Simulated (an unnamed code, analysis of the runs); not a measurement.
# Scatterers in a linear Ta chain, part 2 of 2

Aim: how strongly do single defects scatter electrons in this chain?

unnamed code; DFT PBE, plane waves, PAW; relaxation of a chain's period (the session's first sound run).

So far, conductance of the junction (G₀): step 4 (the open system, 12 atoms, defect abrupt collinear domain …) 4.06.

In doubt: warnings of the run leave room for a lower electronic state, so energies may not be the lowest and differences between runs may mislead.

### Step 8. Transmission between the leads, 13 atoms, defect O set into the chain

This step: DFT PBE, plane waves, PAW; transmission of a junction in a chain (unnamed code).

The transmission is computed for this geometry in the same way.

input.yaml

```yaml
crystal:
  lattice:
    - [7.5, 0.0, 0.0]
    - [0.0, 7.5, 0.0]
    - [0.0, 0.0, 30.4055188982]
  atoms:
    - { symbol: Ta, position: [0.5, 0.5, 0.0], spin: 0.49 }
    - { symbol: Ta, position: [0.5, 0.5, 0.079710088], spin: 0.49 }
    - { symbol: Ta, position: [0.5, 0.5, 0.159420175], spin: 0.49 }
    - { symbol: Ta, position: [0.5, 0.5, 0.239130263], spin: 0.49 }
    - { symbol: Ta, position: [0.5, 0.5, 0.3130132227], spin: -0.41 }
    - { symbol: Ta, position: [0.5, 0.5, 0.401433784], spin: 0.32 }
    - { symbol: Ta, position: [0.5, 0.5, 0.4740072781], spin: 0.35 }
    - { symbol: Ta, position: [0.5, 0.5, 0.6017705093], spin: 0.37 }
    - { symbol: Ta, position: [0.5, 0.5, 0.6755393774], spin: 0.3 }
    - { symbol: Ta, position: [0.5, 0.5, 0.760869737], spin: 0.49 }
    - { symbol: Ta, position: [0.5, 0.5, 0.840579825], spin: 0.49 }
    - { symbol: Ta, position: [0.5, 0.5, 0.920289912], spin: 0.49 }
    - { symbol: O, position: [0.5, 0.5, 0.5380062399] }
magnetization:
  spin_polarized: true
kpoints:
  mp_grid: { grid: [1, 1, 4] }
scf:
  occupations: { method: fermi_dirac, width: 0.05 }
hamiltonian:
  xc: pbe
output:
  transmission:
    e_range: [-2, 2]
    de: 0.035
    kmesh: [1, 1]
    reduced_basis: true
    leads: [[11, 0]]
  dos: { projected: true, e_range: [-4, 3] }
  write_potential: true
  write_density: true
  volumetric_format: npy
```

Run with:

```bash
> dft run input.yaml --threads 4 --pin off --max-ram 8192MiB --backend cpu --events-out ev --progress --plain --runs-dir out
```

The job ended after 17 min (4 threads of Arm Neoverse V1, shared host; peak memory 4.1 GiB).

This step gave:

* energy at zero smearing: -119694.8461 eV
* total moment: 0 μB
* absolute moment: 11.27 μB
* transmission at the energy nearest the Fermi level, spin up: 0.4317
* transmission at the energy nearest the Fermi level, spin down: 0.4119
* channels at the energy nearest the Fermi level, spin up: 4
* channels at the energy nearest the Fermi level, spin down: 6
* step of the lead's Hamiltonian: 445 meV
* conductance of the junction: 0.4214 G₀

The transmission by energy, zero at the Fermi level:

```csv
energy (eV),spin up,spin down
-2.00,0.0249,0.0937
-1.90,0.104,0.131
-1.79,0.765,0.357
-1.69,0.958,0.794
-1.58,0.930,0.503
-1.48,1.05,0.401
-1.37,1.28,0.444
-1.23,1.37,0.774
-1.12,1.26,1.38
-1.02,1.03,1.68
-0.92,0.783,1.17
-0.81,0.604,0.781
-0.70,0.497,0.599
-0.60,0.441,0.520
-0.49,0.417,0.487
-0.39,0.414,0.471
-0.28,0.421,0.487
-0.18,0.429,0.441
-0.07,0.433,0.423
-0.01,0.432,0.412
0.07,0.428,0.404
0.17,0.420,0.401
0.28,0.419,0.414
0.38,0.450,0.445
0.48,0.538,0.535
0.59,0.667,0.559
0.62,0.685,0.570
0.69,0.664,0.595
0.80,0.594,0.625
0.91,0.549,0.620
1.01,0.499,0.606
1.11,0.502,0.611
1.22,0.535,0.651
1.36,0.622,0.858
1.47,0.590,0.910
1.57,0.588,0.587
1.64,0.690,0.465
1.68,0.612,0.420
1.78,0.625,0.260
1.89,0.651,0.311
1.99,0.499,0.0548
```

The open channels of the lead by energy, zero at the Fermi level:

| energy (eV) | spin up | spin down |
| --- | --- | --- |
| -2.00 | 1 | 3 |
| -1.90 | 3 | 3 |
| -1.79 | 3 | 4 |
| -1.69 | 3 | 4 |
| -1.58 | 3 | 4 |
| -1.48 | 3 | 4 |
| -1.37 | 3 | 4 |
| -1.23 | 4 | 4 |
| -1.12 | 4 | 4 |
| -1.02 | 4 | 4 |
| -0.92 | 4 | 4 |
| -0.81 | 4 | 4 |
| -0.70 | 4 | 4 |
| -0.60 | 4 | 4 |
| -0.49 | 4 | 5 |
| -0.39 | 4 | 6 |
| -0.28 | 4 | 6 |
| -0.18 | 4 | 6 |
| -0.07 | 4 | 6 |
| -0.01 | 4 | 6 |
| 0.07 | 4 | 6 |
| 0.17 | 4 | 6 |
| 0.28 | 6 | 6 |
| 0.38 | 6 | 6 |
| 0.48 | 6 | 6 |
| 0.59 | 6 | 6 |
| 0.69 | 6 | 6 |
| 0.80 | 6 | 6 |
| 0.91 | 6 | 6 |
| 1.01 | 6 | 6 |
| 1.11 | 6 | 6 |
| 1.22 | 6 | 6 |
| 1.36 | 6 | 6 |
| 1.47 | 6 | 6 |
| 1.57 | 6 | 4 |
| 1.68 | 6 | 4 |
| 1.78 | 6 | 3 |
| 1.89 | 6 | 1 |
| 1.99 | 4 | 1 |

Projected DOS an atom over height of the atomic layer and energy from the Fermi level. Layers: Ta Ta Ta Ta Ta Ta Ta O Ta Ta Ta Ta Ta (hydrogen named only where alone); broadened by a Gaussian of 0.15 eV, since few k-points sample the long cell.

Ten even steps from '_' (0.01 states/eV) to '@' (3.69 states/eV), each cell a mean:
```
==++--++--++**__++++::**==
****====**--++__**==****--
++++**==##--==__##==%%++==
==++**==++%%**__++++##++++
%%%%@@++##++++__++==%%##@@
++====--==..::__::::++====
%%**%%++##==++__**++%%####
##**@@**@@**##__%%**@@**%%
::----::--::--__--::==::--
::==..--::++==..--++::==::
--++::--::++==__--==::==::
++==------++==__--++======
====--++--**==__==##====--
==----++==++--__--**==**++
====++##++--..__..::--==++
::::==----::______::....::
__________________________
....____....______....____
..______....______....____
__________________________
____......__________::....
__________________________
```
Columns: height of the atomic layer (Å) from 0 to 28.0 (not evenly spaced); rows upwards: energy from the Fermi level (eV) from -3.98 to 1.47.

Site moment by atom:

| atom | site moment (μB) |
| --- | --- |
| Ta1 | -0.359 |
| Ta2 | 0.281 |
| Ta3 | 0.446 |
| Ta4 | -0.269 |
| Ta5 | -0.443 |
| Ta6 | 0.329 |
| Ta7 | 0.356 |
| Ta8 | -0.384 |
| Ta9 | -0.305 |
| Ta10 | 0.535 |
| Ta11 | 0.319 |
| Ta12 | -0.380 |
| O13 | 0.000 |

The conductance is 0.421 G₀, with 4 spin-up and 6 spin-down channels open in the lead. The lead's Hamiltonian steps by 445.0 meV, which the program calls too much for a lead. The largest term of the program's error estimate is 18 %.

### Step 9. Conductance and thermopower from T(E), 13 atoms

This step: Landauer integrals over the computed T(E), interpolated linearly between its energies (analysis of the runs above).

Numbers from this step:

```yaml
conductance_at_300_k_interpolated_from_t_e: 0.4214 G₀
thermopower_at_300_k: 1.445 μV/K
lorenz_number_over_l0: 1.000
spin_polarisation_of_the_transmission: 2.393 %
```

T(E) held rigid; rough near sharp steps of T(E). The conductance at 300 K by shift of the leads' level:

shift of the leads' level (eV), conductance at 300 K (G₀) and a bar from the least value:
```
     -1.6       0.75 ############
     -1.4       0.82 ###############
     -1.2       1.14 ##########################
     -1.0       1.26 ##############################
     -0.8       0.69 ##########
     -0.6       0.48 ###
     -0.4       0.44 #
     -0.2       0.44 #
      0.0       0.42 
      0.2       0.41 
      0.4       0.46 ##
      0.6       0.61 #######
      0.8       0.61 #######
      1.0       0.56 #####
      1.2       0.59 ######
      1.4       0.79 #############
      1.6       0.58 ######
```

T(E) held rigid; rough near sharp steps of T(E). Thermopower at 300 K against shift of the leads' level:

```csv
shift of the leads' level (eV),thermopower at 300 K (μV/K)
-1.65,6.25
-1.55,2.52
-1.40,-10.3
-1.30,-12.3
-1.20,-13.4
-1.10,-5.47
-0.95,21.3
-0.85,22.9
-0.75,16.4
-0.65,9.59
-0.50,2.98
-0.40,0.695
-0.30,-1.85
-0.15,2.03
-0.05,1.45
0.05,1.30
0.15,0.327
0.30,-4.12
0.40,-9.60
0.50,-11.1
0.65,-1.64
0.75,1.89
0.85,2.96
0.95,3.46
1.10,-2.01
1.20,-6.02
1.30,-12.2
1.40,-4.90
1.55,12.5
1.65,10.3
```

The two levels move by half the bias each and T(E) is held rigid. The current from the zero-bias T(E) by bias:

```
bias (V)  current from the zero-bias T(E) (μA)
   0.000                                     0
   0.100                                  3.27
   0.200                                  6.53
   0.300                                  9.80
   0.400                                  13.1
   0.500                                  16.4
   0.600                                  19.8
   0.700                                  23.2
   0.800                                  26.7
   0.900                                  30.3
   1.000                                  34.1
   1.100                                  38.0
   1.200                                  42.2
   1.300                                  46.5
   1.400                                  51.0
   1.500                                  55.6
   1.600                                  60.5
   1.700                                  65.7
   1.800                                  71.4
   1.900                                  77.6
   2.000                                  84.3
```

The thermopower is 1.44 μV/K. The Lorenz ratio is 1.00, where the Wiedemann-Franz law gives 1. Moving the level by up to 0.1 eV either way gives 0.95 to 1.5 μV/K.

### Step 10. The same system on other settings

This step: DFT PBE, plane waves, PAW; transmission of a junction in a chain; changed: crystal.atoms[0].symbol = "TAx", scf.max_iter = 80 (unnamed code).

System of this step: linear Ta chain, abrupt collinear domain wall. The cell holds 12 atoms: 12 Ta. Its edges and angles: a = 7.500 Å, b = 7.500 Å, c = 29.084 Å, α = 90.0°, β = 90.0°, γ = 90.0°. Vacuum lies along a and b. The structure's axis is c.

The input of the transmission run (abrupt collinear domain wall) is made doubtful on purpose.

input.yaml

```yaml
crystal:
  lattice:
    - [7.5, 0.0, 0.0]
    - [0.0, 7.5, 0.0]
    - [0.0, 0.0, 29.0835188982]
  atoms:
    - { symbol: TAx, position: [0.5, 0.5, 0.0], spin: 0.49 }
    - { symbol: Ta, position: [0.5, 0.5, 0.083333333], spin: 0.49 }
    - { symbol: Ta, position: [0.5, 0.5, 0.166666667], spin: 0.49 }
    - { symbol: Ta, position: [0.5, 0.5, 0.25], spin: 0.49 }
    - { symbol: Ta, position: [0.5, 0.5, 0.333333333], spin: 0.49 }
    - { symbol: Ta, position: [0.5, 0.5, 0.416666667], spin: 0.49 }
    - { symbol: Ta, position: [0.5, 0.5, 0.5], spin: -0.49 }
    - { symbol: Ta, position: [0.5, 0.5, 0.583333333], spin: -0.49 }
    - { symbol: Ta, position: [0.5, 0.5, 0.666666667], spin: -0.49 }
    - { symbol: Ta, position: [0.5, 0.5, 0.75], spin: -0.49 }
    - { symbol: Ta, position: [0.5, 0.5, 0.833333333], spin: -0.49 }
    - { symbol: Ta, position: [0.5, 0.5, 0.916666667], spin: -0.49 }
magnetization:
  spin_polarized: true
kpoints:
  mp_grid: { grid: [1, 1, 5] }
scf:
  occupations: { method: fermi_dirac, width: 0.05 }
  max_iter: 80
hamiltonian:
  xc: pbe
output:
  transmission:
    e_range: [-2, 2]
    de: 0.035
    kmesh: [1, 1]
    reduced_basis: true
    leads: [[2, 3], [8, 9]]
  write_potential: true
  write_density: true
  volumetric_format: npy
```

It took 0.02 s on 4 threads; peak memory 0.02 GiB.

The input was rejected at the start.

The program's message: “Error: YAML parse error: error: line 7 column 17: `TAx` is not an element symbol (H … Og, case-exact)”

The change that led to it: crystal.atoms[0].symbol = "TAx".

### Step 11. Results

```
conductance of the perfect wire           : 5.17 G₀
conductance, abrupt collinear domain wall : 4.06 G₀
thermopower, abrupt collinear domain wall : -5.46 μV/K
conductance, O set into the chain         : 0.421 G₀
thermopower, O set into the chain         : 1.44 μV/K
```

**Reading.** The lowest conductance comes with O set into the chain (0.421 G₀) and the highest with abrupt collinear domain wall (4.06 G₀). With abrupt collinear domain wall, 80 % of the conductance of that run's own lead (5.07 G₀) is left. With O set into the chain, 8 % of the conductance of that run's own lead (5.00 G₀) is left, so it blocks most of the current. Transport is coherent and elastic here: the atoms are frozen, so scattering by vibrations plays no part. The free region is short: held atoms still bear up to 2.9 eV/Å after a relaxation, and in that cell it isn't centred on the defect. Spin-orbit coupling is left out, which matters for the bands of heavy atoms. No search over magnetic orders was made; another may lie lower. In 2 runs the program finds the step of the lead's Hamiltonian too large, so longer leads may change the transmission. One term of the program's error estimate for a conductance, of a junction or of the perfect wire, reaches 18 % in this session. The program warns that another magnetic order came up in at least one run, so relaxation and transmission may not share one magnetic state, and it may not be the lowest. For the perfect chain only parallel moments were started; its antiparallel and spiral orders were not tested. Conductances of a perfect chain off the multiples of half a G0 come from band edges within the thermal window; the square box also splits pairs of bands that an isolated chain keeps degenerate, which moves such edges. The lead's cell of one atom keeps the chain straight and evenly spaced; a zigzag or dimerised form may lie lower.

[Logs are printed without paths, hosts, clocks, repeated set-up lines and the standing remarks that a program may print on its own settings, such as how far it seeks lower states.]

[Hosts, paths, dates, database ids (printed as entryN), source tags and the programs' standing remarks are cut or masked in the printed files.]
